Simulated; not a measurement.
**What other settings do to the phonons of LiMgF3 (built on the sites of a database entry of BaLiF3)**

Aim: a phonon run on LiMgF3 (built on the sites of a database entry of BaLiF3) at the usual settings, then tests of other inputs against it.

Main program and level: unnamed code; DFT PBEsol, scalar-relativistic, plane waves, PAW.

The structure was built from a prototype and need not be the compound's stable phase.

### Step 1. The starting structure

Symmetry: Pm-3m, No. 221, cubic system. Conventional cell: a = 3.581 Å, b = 3.581 Å, c = 3.581 Å, α = 90.00°, β = 90.00°, γ = 90.00°. Mg has 12 F at 2.53 Å nearest. Nearest to Li lie 6 F at 1.79 Å. Nearest to F lie 2 Li at 1.79 Å and 4 Mg at 2.53 Å. Farther neighbours and most contacts between anions are not listed.

### Step 2. Zone-centre response

The cell comes from relaxations at this level that are not shown. The zone centre comes first: it holds the modes that light can see, as far as symmetry allows. The response to a homogeneous field gives the Born charges and the dielectric tensor, and its change with displacement the Raman tensors.

input.yaml reads:

```yaml
crystal:
  lattice:
    - [3.5809645263, 0.0, 0.0]
    - [0.0, 3.5809645263, 0.0]
    - [0.0, 0.0, 3.5809645263]
  atoms:
    - { symbol: Mg, position: [0.0, 0.0, 0.0] }
    - { symbol: Li, position: [0.5, 0.5, 0.5] }
    - { symbol: F, position: [0.0, 0.5, 0.5] }
    - { symbol: F, position: [0.5, 0.5, 0.0] }
    - { symbol: F, position: [0.5, 0.0, 0.5] }
kpoints:
  mp_grid: { grid: [8, 8, 8] }
hamiltonian:
  xc: pbesol
scf:
  occupations: { method: fixed }
output:
  eigenvalues: true
phonons:
  method: dfpt
  dielectric: true
  rigid_motions: translations
  raman: true
```

On the command line:

```console
$ dft run input.yaml --threads 4 --pin off --max-ram 7168MiB --backend cpu --events-out ev --progress --plain --runs-dir out
```

Numbers of over 12 decimals in the logs are rounded to 6 here.

The program printed:

```text
Engine: dft, aarch64-unknown-linux-gnu
Pseudopotentials: kind: paw
Pseudopotential: Mg, paw, valence charge 10, recommended cutoff 420 eV (normal), Mg.paw
Pseudopotential: Li, paw, valence charge 3, recommended cutoff 420 eV (normal), Li.paw
Pseudopotential: F, paw, valence charge 7, recommended cutoff 420 eV (normal), F.paw
Functional definition: PBEsol
  exchange = pbesol_x
  correlation = pbesol_c
Crystal: 5 atoms, lattice volume = 45.920 Å³
Basis set: ecut = 420 eV, 895 PW (Γ), exchange–correlation on 48×48×48 points (8 copies of the dense FFT grid, shifted against one another)
Bands: 22, of which v1, the nominal top of the filled ones, is band 17 counted from 1 (16 counted from 0)
Symmetry: 48 space group operations
k-points: 170 of 512 (irreducible under 2 space group operations, time reversal used)
Non-local potential: Mg, projectors of the file, l = 0: 3, l = 1: 2, l = 2: 1
Non-local potential: Li, projectors of the file, l = 0: 3, l = 1: 2, l = 2: 1
Non-local potential: F, projectors of the file, l = 0: 2, l = 1: 2, l = 2: 1
PAW form: soft (Blöchl's): semilocal exchange-correlation on the pseudo side does not see the compensation charge
PAW frozen core: Mg, regenerated for the run's functional, and the local potential with it (the file was generated under x = pbe(κ = 0.804, μ = 0.219515), c = pbe(β = 0.066725))
PAW frozen core: F, regenerated for the run's functional, and the local potential with it (the file was generated under x = pbe(κ = 0.804, μ = 0.219515), c = pbe(β = 0.066725))
PAW one-centre angular grid: Mg, 110 points (default); XC on 64 Gauss nodes
PAW one-centre angular grid: Li, 110 points (default); XC on 64 Gauss nodes
PAW one-centre angular grid: F, 110 points (default); XC on 64 Gauss nodes
Initial density: superposition of atomic densities (neutral atoms: chi_scale 0, normalization atom), corrected by the library's trained network
Initial wavefunctions: pseudopotential atomic-orbital guess
Functional: x = pbesol(κ = 0.804, μ = 0.123457), c = pbesol(β = 0.046)
SCF iter   1: F=—  HF=-4521.924048 eV  |F-HF|=—  |Δ(HF+E_count)|=         —  Δρ=1.71e-2  dr2=8.21e-2  ethr=1.77e-3  ⟨swp⟩=4.5  Hψ=15295  notcnv=0  defer=453
preconditioner: auto → Resta (q_TF=auto, 2.595 Å⁻¹)  ε∞=3.3  [insulator: Δε(μ)=3.525 eV  Ē_g=17.590 eV  n_scr=18 (ndim 8)  ℏωp=26.8 eV  f_vac=0.000  ε∞_Penn≈3.3]
SCF iter   2: F=—  HF=-4521.898291 eV  |F-HF|=—  |Δ(HF+E_count)|=   2.58e-2  Δρ=2.92e-3  dr2=1.37e-3  ethr=2.42e-4  ⟨swp⟩=2.2  Hψ=7184  notcnv=0  defer=482
SCF iter   3: F=—  HF=-4521.898166 eV  |F-HF|=—  |Δ(HF+E_count)|=   1.25e-4  Δρ=1.39e-3  dr2=5.29e-4  ethr=4.03e-6  ⟨swp⟩=2.0  Hψ=6137  notcnv=0  defer=493
SCF iter   4: F=—  HF=-4521.898188 eV  |F-HF|=—  |Δ(HF+E_count)|=   2.27e-5  Δρ=6.23e-4  dr2=1.17e-4  ethr=1.55e-6  ⟨swp⟩=2.0  Hψ=3927  notcnv=0  defer=493
SCF iter   5: F=—  HF=-4521.898171 eV  |F-HF|=—  |Δ(HF+E_count)|=   1.68e-5  Δρ=1.32e-4  dr2=7.25e-6  ethr=3.45e-7  ⟨swp⟩=2.9  Hψ=6868  notcnv=0  defer=170
SCF iter   6: F=—  HF=-4521.898171 eV  |F-HF|=—  |Δ(HF+E_count)|=   3.39e-7  Δρ=1.53e-5  dr2=1.39e-7  ethr=2.13e-8  ⟨swp⟩=2.0  Hψ=5076  notcnv=0  defer=170
SCF iter   7: F=—  HF=-4521.898171 eV  |F-HF|=—  |Δ(HF+E_count)|=   1.98e-7  Δρ=2.40e-6  dr2=1.95e-9  ethr=4.10e-10  ⟨swp⟩=2.1  Hψ=5807  notcnv=0  defer=170
SCF iter   8: F=-4521.898171 eV  HF=-4521.898171 eV  |F-HF|=2.00e-11  |Δ(HF+E_count)|=  4.17e-10  Δρ=2.37e-7  dr2=1.68e-11  ethr=1.00e-12  ⟨swp⟩=9.1  Hψ=23068  notcnv=0
SCF 1 converged in 8 iterations: F = -4521.898171 eV  dr2 = 1.68e-11
  greatest PAW one-centre occupation: 1.001 electrons in one spin orbital (limit 2), on the Li atom at site 1 (counted from 0), in its partial waves of l = 0
DFPT response loops at Γ: preconditioner auto → none (the input reference at scf.mixing.eps_inf says where Resta's filter doesn't serve); β = 0.50; Broyden in place of MSR1
── the response to a field inside a basis, on 8×8×8 k-points: an SCF that follows is theirs, and a resumed run solves both again ──
Bands: 18, of which v1, the nominal top of the filled ones, is band 17 counted from 1 (16 counted from 0)
k-points: 20 of 512
Initial density: handed on by an earlier stage of this run
Initial wavefunctions: pseudopotential atomic-orbital guess (no wavefunctions were taken with the density)
Eigensolver: Dense (20 Hₖ)
SCF iter   1: F=—  HF=-4521.897093 eV  |F-HF|=—  |Δ(HF+E_count)|=         —  Δρ=8.56e-4  dr2=5.72e-5  ethr=1.00e-1
preconditioner: auto → Resta (q_TF=auto, 2.595 Å⁻¹)  ε∞=5.2  [insulator: Δε(μ)=4.078 eV  Ē_g=13.130 eV  n_scr=18 (ndim 8)  ℏωp=26.8 eV  f_vac=0.000  ε∞_Penn≈5.2]
SCF iter   2: F=—  HF=-4521.897081 eV  |F-HF|=—  |Δ(HF+E_count)|=   1.20e-5  Δρ=3.32e-4  dr2=1.27e-5  ethr=1.68e-7
SCF iter   3: F=—  HF=-4521.897082 eV  |F-HF|=—  |Δ(HF+E_count)|=   2.86e-7  Δρ=1.39e-4  dr2=1.91e-6  ethr=3.74e-8
SCF iter   4: F=—  HF=-4521.897082 eV  |F-HF|=—  |Δ(HF+E_count)|=   5.23e-8  Δρ=6.01e-6  dr2=1.46e-8  ethr=5.63e-9
SCF iter   5: F=—  HF=-4521.897082 eV  |F-HF|=—  |Δ(HF+E_count)|=   2.91e-9  Δρ=1.17e-6  dr2=1.10e-9  ethr=4.30e-11
SCF iter   6: F=-4521.897082 eV  HF=-4521.897082 eV  |F-HF|=1.00e-11  |Δ(HF+E_count)|=  3.61e-10  Δρ=3.12e-7  dr2=5.37e-11  ethr=3.22e-12
SCF 1 converged in 6 iterations: F = -4521.897082 eV  dr2 = 5.37e-11
DFPT response loops at Γ: mixed as the last ones told, above
DFPT response loops at Γ: mixed as the last ones told, above
DFPT response loops at Γ: mixed as the last ones told, above
SCF converged after 8 iterations
Free energy (F): -4521.898171 eV
Harris-Foulkes:  -4521.898171 eV  (|F-HF|=2.00e-11)
Internal energy: -4521.898171 eV  (E = F + TS)
E sigma→0 (E₀):  -4521.898171 eV
Fermi energy:    3.694135 eV
--- Per-component energies (eV) ---
  E_band       = -496.135023
  E_kinetic    = 722.198486
  E_local      = -2994.832034  (includes V_loc(G=0)·N_el)
  E_nonlocal   = 284.510560
  E_hartree    = 1044.964823
  E_xc         = -277.384290
  E_vxc        = -358.205417  (∫ρ·V_xc dr)
  E_paw        = -883.879242  (= ΣΔE_a)
  E_vpaw       = -239.742380  (= ΣTr[D̂ρ^β])
  E_aug_tail   = 0.006183  (compensation charges beyond the density's cutoff)
  E_ewald      = -2417.668847
  E_core_change = 0.186190  (= ΣΔE_core)
  E_smearing   = -0.000000  (= −TS)
  E_closure    = 0.000000  (closes the sum)
  Σ components = -4521.898171   (vs F -4521.898171, Δ=0.00e0)
--- Band table (eV; the first three rows and the last of 170) ---
  k-point 0: bands = [... 13 lower, 2.7011, 3.4348, 3.4348, 3.4348, 7.4334, 16.0539, 16.0539, 18.4144, ... 1 higher]
  k-point 1: bands = [... 13 lower, 2.6488, 3.2149, 3.3856, 3.3856, 7.8255, 15.4801, 16.3140, 18.1769, ... 1 higher]
  k-point 2: bands = [... 13 lower, 2.4707, 2.7790, 3.2950, 3.2950, 8.7767, 14.3268, 16.9776, 17.7296, ... 1 higher]
  k-point 169: bands = [... 13 lower, 3.5203, 3.6941, 3.6941, 3.6941, 10.2566, 15.9847, 15.9847, 15.9847, ... 1 higher]
--- Phonons (Γ-DFPT): 4 representative perturbations + reference, on 170 of 512 k-points (Σ response iterations 14) ---
  k mesh reduced under 2 symmetry operations, with k and −k counted as one. Each operation leaves every solved perturbation unchanged. A smaller set is not considered because the run solves the response to a homogeneous field
  ASR residual: 1.080e-3 → 0.000e0 eV/Å²; symmetrization residual: 2.546e-6 eV/Å²
  ASR residual per site (eV/Å²): 1.72e-5 1.08e-3 1.03e-3 1.03e-3 1.03e-3
  Γ frequencies (cm⁻¹): -227.61 -227.61 -227.61 -101.96 -101.96 -101.96 0.00 0.00 0.00 387.50 387.50 387.50 682.80 682.80 682.80
  ε∞ (high-frequency dielectric tensor):
        2.431728     0.000000     0.000000
       -0.000000     2.431728     0.000000
        0.000000     0.000000     2.431728
  softest optical mode at Γ: -227.61 cm⁻¹; the repairs (sum rule, projections) moved no ω² at Γ by more than (6.62 cm⁻¹)²
  Born effective charges Z* (e; rows j = field, columns β = displacement):
    site 0:
         2.42128    0.00000   -0.00000
         0.00000    2.42128    0.00000
         0.00000   -0.00000    2.42128
    site 1:
         0.93817    0.00000   -0.00000
         0.00000    0.93817    0.00000
         0.00000   -0.00000    0.93817
    site 2:
        -1.05739    0.00000   -0.00000
        -0.00000   -1.15103    0.00000
         0.00000    0.00000   -1.15103
    site 3:
        -1.15103   -0.00000    0.00000
         0.00000   -1.15103    0.00000
         0.00000   -0.00000   -1.05739
    site 4:
        -1.15103   -0.00000   -0.00000
         0.00000   -1.05739    0.00000
         0.00000   -0.00000   -1.15103
  Z* charge neutrality: 2.554e-6 e pre-enforcement
  k-mesh period / interband length: 28.6 Å / 1.22 Å = 23.55 at k = (0.0000, 0.0000, 0.0000), direct gap 3.999 eV — 14 or more, which is no proof of convergence
  Raman tensors (in the event stream and the table raman_tensors.tsv): an entry may err by 3.2e-4 Å², one of the second-order susceptibility by 1.1e-19 pm/V (basis, points and sum rule); their sum over the sites missed zero by 2.189e-21 Å² ahead of its enforcement
  optical modes at Γ without the LO–TO term, one row a degenerate level:
      ω (cm⁻¹)  modes    IR ((D/Å)²/amu)  static Raman (Å⁴/amu)  depolarisation
       -227.61      3            27.7291                 0.0000               —
       -101.96      3             0.0000                 0.0000               —
        387.50      3             1.1026                 0.0000               —
        682.80      3            10.3672                 0.0000               —
  optical modes at Γ + LO–TO along q̂ = [1.0000, 0.0000, 0.0000]:
      ω (cm⁻¹)  modes    IR ((D/Å)²/amu)  static Raman (Å⁴/amu)  depolarisation
       -227.61      2            18.4860                 0.0000               —
       -101.96      3             0.0000                 0.0000               —
        292.97      1             4.5638                 0.0000               —
        387.50      2             0.7350                 0.0000               —
        408.79      1             1.8140                 0.0000               —
        682.80      2             6.9115                 0.0000               —
        749.13      1             6.6885                 0.0000               —
  optical modes at Γ + LO–TO along q̂ = [0.0000, 1.0000, 0.0000]:
      ω (cm⁻¹)  modes    IR ((D/Å)²/amu)  static Raman (Å⁴/amu)  depolarisation
       -227.61      2            18.4860                 0.0000               —
       -101.96      3             0.0000                 0.0000               —
        292.97      1             4.5638                 0.0000               —
        387.50      2             0.7350                 0.0000               —
        408.79      1             1.8140                 0.0000               —
        682.80      2             6.9115                 0.0000               —
        749.13      1             6.6885                 0.0000               —
  optical modes at Γ + LO–TO along q̂ = [0.0000, 0.0000, 1.0000]:
      ω (cm⁻¹)  modes    IR ((D/Å)²/amu)  static Raman (Å⁴/amu)  depolarisation
       -227.61      2            18.4860                 0.0000               —
       -101.96      3             0.0000                 0.0000               —
        292.97      1             4.5638                 0.0000               —
        387.50      2             0.7350                 0.0000               —
        408.79      1             1.8140                 0.0000               —
        682.80      2             6.9115                 0.0000               —
        749.13      1             6.6885                 0.0000               —
```

Elapsed: 2.4 min, on 4 threads of Arm Neoverse N1, shared host; peak memory 1.1 GiB.

Reading the cycles: dr2 is the Hartree energy of the density residual (eV), the measure of convergence; HF is the Harris–Foulkes estimate of the energy, which meets the free energy F at convergence.

Numbers from this step:

```yaml
gap_on_the_k_mesh: 3.739 eV
volume_per_atom: 9.184 Å³
sum_rule_residual_before_enforcement: 0.001080 eV/Å²
miss_of_the_charge_sum_rule: 2.55e-6 e
point_group: m-3m
highest_optical_mode_at_the_zone_centre_no_lo_to_term: 682.8 cm⁻¹
lowest_optical_zone_centre_mode: -227.6 cm⁻¹
mean_high_frequency_dielectric_constant: 2.432
largest_born_charge_third_of_the_trace: 2.421 e
top_of_the_zone_centre_spectrum_with_the_field: 749.1 cm⁻¹
```

Without the LO-TO term. Patterns of degenerate modes are one choice out of their space. Modes at Γ, with each element's share of the kinetic energy (negative means imaginary):

```csv
mode,frequency (cm⁻¹),symmetry,Mg %,Li %,F %
1,-227.6,T1u,69,0,31
2,-227.6,T1u,69,0,31
3,-227.6,T1u,69,0,31
4,-102.0,T2u,0,0,100
5,-102.0,T2u,0,0,100
6,-102.0,T2u,0,0,100
7,0.0,acoustic,28,8,65
8,0.0,acoustic,28,8,65
9,0.0,acoustic,28,8,65
10,387.5,T1u,4,27,69
11,387.5,T1u,4,27,69
12,387.5,T1u,4,27,69
13,682.8,T1u,0,65,35
14,682.8,T1u,0,65,35
15,682.8,T1u,0,65,35
```

Displacements in mode 3 (-227.6 cm⁻¹), the largest set to 1:
```
Mg1 -0.06  1.00 -0.49
Li2  0.00 -0.08  0.04
F3   0.01 -0.52  0.25
F4   0.03 -0.52  0.10
F5   0.03 -0.21  0.25
```

Displacements in mode 4 (-102.0 cm⁻¹), the largest set to 1:
```
Mg1  0.00  0.00  0.00
Li2  0.00  0.00  0.00
F3   0.00 -0.13  1.00
F4  -0.41  0.13  0.00
F5   0.41  0.00 -1.00
```

Before it was imposed, the acoustic sum rule was missed by 0.0011 eV/Å² and the charge sum rule by 2.6e-6 e. Small misses are needed for a sound result but don't prove that mesh and cutoff are converged. The lowest optical mode is imaginary, 227.6i cm⁻¹, so the energy falls along it.

### Step 3. Response at finite wavevector

Stability and thermal properties need the whole zone. Linear response on a 4×4×4 q mesh gives force constants as far as a supercell of that size would, and the tensors from the zone-centre run are typed in so that the long-range dipole term is interpolated apart.

input.yaml, the sections that differ from step 2:

```yaml
phonons:
  method: dfpt
  qmesh: [4, 4, 4]
  temperatures: { t_max: 1000, t_step: 50 }
  qpath:
    path:
      - [[0.0, 0.0, 0.0], [0.0, 0.5, 0.0], [0.5, 0.5, 0.0], [0.0, 0.0, 0.0], [0.5, 0.5, 0.5], [0.0, 0.5, 0.0]]
      - [[0.5, 0.5, 0.5], [0.5, 0.5, 0.0]]
    npoints: 10
  non_analytic_term:
    high_frequency_dielectric_tensor: [[2.4317, 0.0, 0.0], [0.0, 2.4317, 0.0], [0.0, 0.0, 2.4317]]
    born_effective_charges:
      - { species: Mg, tensor: [[2.4213, 0.0, 0.0], [0.0, 2.4213, 0.0], [0.0, 0.0, 2.4213]] }
      - { species: Li, tensor: [[0.9382, 0.0, 0.0], [0.0, 0.9382, 0.0], [0.0, 0.0, 0.9382]] }
      - { species: F, tensor: [[-1.0574, 0.0, 0.0], [0.0, -1.151, 0.0], [0.0, 0.0, -1.151]] }
      - { species: F, tensor: [[-1.151, 0.0, 0.0], [0.0, -1.151, 0.0], [0.0, 0.0, -1.0574]] }
      - { species: F, tensor: [[-1.151, 0.0, 0.0], [0.0, -1.0574, 0.0], [0.0, 0.0, -1.151]] }
    source: "zone-centre run at this cell"
# crystal, kpoints, hamiltonian, scf, output: as in step 2
```

The program printed:

```text
[...]
Crystal: 5 atoms, lattice volume = 45.920 Å³
Basis set: ecut = 420 eV, 895 PW (Γ), exchange–correlation on 48×48×48 points (8 copies of the dense FFT grid, shifted against one another)
Bands: 22, of which v1, the nominal top of the filled ones, is band 17 counted from 1 (16 counted from 0)
Symmetry: 48 space group operations
k-points: 35 of 512
[...]
SCF iter   1: F=—  HF=-4521.924000 eV  |F-HF|=—  |Δ(HF+E_count)|=         —  Δρ=1.71e-2  dr2=8.22e-2  ethr=1.77e-3  ⟨swp⟩=4.5  Hψ=3168  notcnv=0  defer=90
[...]
SCF iter   9: F=-4521.898171 eV  HF=-4521.898171 eV  |F-HF|=2.73e-12  |Δ(HF+E_count)|=  2.00e-11  Δρ=3.73e-8  dr2=5.18e-13  ethr=1.00e-12  ⟨swp⟩=9.5  Hψ=3889  notcnv=0
SCF 1 converged in 9 iterations: F = -4521.898171 eV  dr2 = 5.18e-13
[...]
NSCF: frozen V_eff on 35 k-points
[...]
DFPT response loops at q = (0, 0, 0) (fractional): preconditioner auto → none (the input reference at scf.mixing.eps_inf says where Resta's filter doesn't serve); β = 0.50; Broyden in place of MSR1
[...]
SCF converged after 9 iterations
Free energy (F): -4521.898171 eV
[...]
Internal energy: -4521.898171 eV  (E = F + TS)
E sigma→0 (E₀):  -4521.898171 eV
Fermi energy:    3.694136 eV
[...]
--- Band table (eV; the first three rows and the last of 35) ---
  k-point 0: bands = [... 13 lower, 2.7011, 3.4348, 3.4348, 3.4348, 7.4334, 16.0539, 16.0539, 18.4144, ... 1 higher]
  k-point 1: bands = [... 13 lower, 2.6488, 3.2149, 3.3856, 3.3856, 7.8255, 15.4801, 16.3140, 18.1769, ... 1 higher]
  k-point 2: bands = [... 13 lower, 2.4707, 2.7790, 3.2950, 3.2950, 8.7767, 14.3268, 16.9776, 17.7296, ... 1 higher]
  k-point 34: bands = [... 13 lower, 3.5203, 3.6941, 3.6941, 3.6941, 10.2566, 15.9847, 15.9847, 15.9847, ... 1 higher]
--- Phonons (Γ-DFPT): 4 representative perturbations + reference (Σ response iterations 14) ---
  ASR residual: 1.038e-3 → 0.000e0 eV/Å²; symmetrization residual: 2.658e-6 eV/Å²
  ASR residual per site (eV/Å²): 4.57e-5 1.02e-3 1.04e-3 1.04e-3 1.04e-3
[...]
--- Phonons (arbitrary-q DFPT): 10 irreducible q on the 4×4×4 mesh ---
  q = [0.0000, 0.0000, 0.0000] (star 1, of the zone-centre solve; hermiticity 3.45e-7, symmetrization 2.79e-13): -227.61 -227.61 -227.61 -101.96 -101.96 -101.96 -0.00 0.00 0.00 387.50 387.50 387.50 682.80 682.80 682.80
  q = [0.0000, 0.0000, 0.2500] (star 6, 9 solved perturbations in 1560 linear systems a pass and spin channel, the states on 200 of 512 k-point pairs; hermiticity 2.63e-7, symmetrization 4.20e-13): -218.94 -218.94 -99.18 -99.18 -73.84 105.44 105.44 171.07 317.85 373.66 373.66 442.62 681.95 681.95 713.43
[...]
q = [0.0000, 0.2500, -0.5000] (star 12, 15 solved perturbations on 200 of 512 k-point pairs; hermiticity 2.67e-7, symmetrization 2.38e-9): -239.64 -192.51 -185.60 -149.40 -38.15 147.85 243.50 251.15 316.35 343.66 423.57 501.47 649.24 680.00 680.40
[...]
sum rule: each row above includes the acoustic sum rule's correction from the zone centre's row sums; it moved no ω² by more than (6.32 cm⁻¹)²
  mesh force constants: q→R imaginary residual 1.24e-18; ASR residual 1.038e-3 → 0.000e0 eV/Å²; symmetrization residual 1.066e-14 eV/Å²
  interpolated dispersion: 63 rows × 15 modes
  density of states and harmonic sums: on the 20×20×20 q-mesh, interpolated from the force constants of a 4×4×4 supercell (with the dipole–dipole term of supplied tensors)
  largest difference from the sums on the solved wave vectors: F 9.45e-3 eV, S 1.23e-5 and C_V 3.46e-6 eV/K
  zero-point energy: 0.259632 eV/cell   skipped modes (ω ≤ 0): 1477, of them read as no rigid motion or as one in doubt: 1474 (5.158e0 modes/cell left out, lowest -286.54 cm⁻¹)   left out of the sums: 3.44e-1 of the cell's modes: C_V's classical limit lies that fraction below 3 k_B per atom; for a crystal, a wire or a layer, F and S can be off by more, and a phonons.interpolated_qmesh denser along its periods is the remedy for the sampling
```

Elapsed: 13 min, on 4 threads; peak memory 1.4 GiB.

Numbers from this step:

- sum-rule residual before enforcement: 0.001038 eV/Å²
- lowest frequency on the path: -286.5 cm⁻¹
- highest frequency on the path or at a solved wavevector: 749.1 cm⁻¹
- lowest mode on the q mesh (acoustic modes at Γ apart): -286.5 cm⁻¹

Frequencies (cm⁻¹) solved at each irreducible wavevector; negative means imaginary. Frequencies by wavevector, by row:

```csv
q in reciprocal lattice units,star,mode 1,mode 2,mode 3,mode 4,mode 13,mode 14,mode 15
0 0 0,1,-227.6,-227.6,-227.6,-102,682.8,682.8,682.8
0 0 0.25,6,-218.9,-218.9,-99.2,-99.2,682,682,713.4
0 0 -0.5,3,-207.6,-207.6,-117.1,-117.1,650.2,681.1,681.1
0 0.25 0.25,12,-227,-207.8,-178.3,-106.8,655.1,681.2,716.3
0 0.25 -0.5,12,-239.6,-192.5,-185.6,-149.4,649.2,680,680.4
0 -0.5 -0.5,3,-284.9,-198.5,-198.5,-170.2,648.5,648.5,679.7
0.25 0.25 0.25,8,-220.2,-220.2,-211,-149.1,653.2,653.2,717.3
0.25 0.25 -0.5,12,-241.2,-232.8,-195.2,-193.7,643.6,651.4,690.1
0.25 -0.5 -0.5,6,-285.7,-234.7,-234.7,-177.2,638.4,638.4,668.3
-0.5 -0.5 -0.5,1,-286.5,-286.5,-286.5,-184.9,629.1,629.1,629.1
```

Symmetry leaves 10 wavevectors to solve. The lowest mode among them, the acoustic zeros apart, lies at q = (-0.5, -0.5, -0.5) and is imaginary, 286.5i cm⁻¹, so the energy falls along it.

[end of part 1 of 2]

[Logs are printed without paths, hosts, clocks, repeated set-up lines and the standing remarks that a program may print on its own settings, such as how far it seeks lower states.]

[Hosts, paths, dates, database ids (printed as entryN), source tags and the programs' standing remarks are cut or masked in the printed files.]
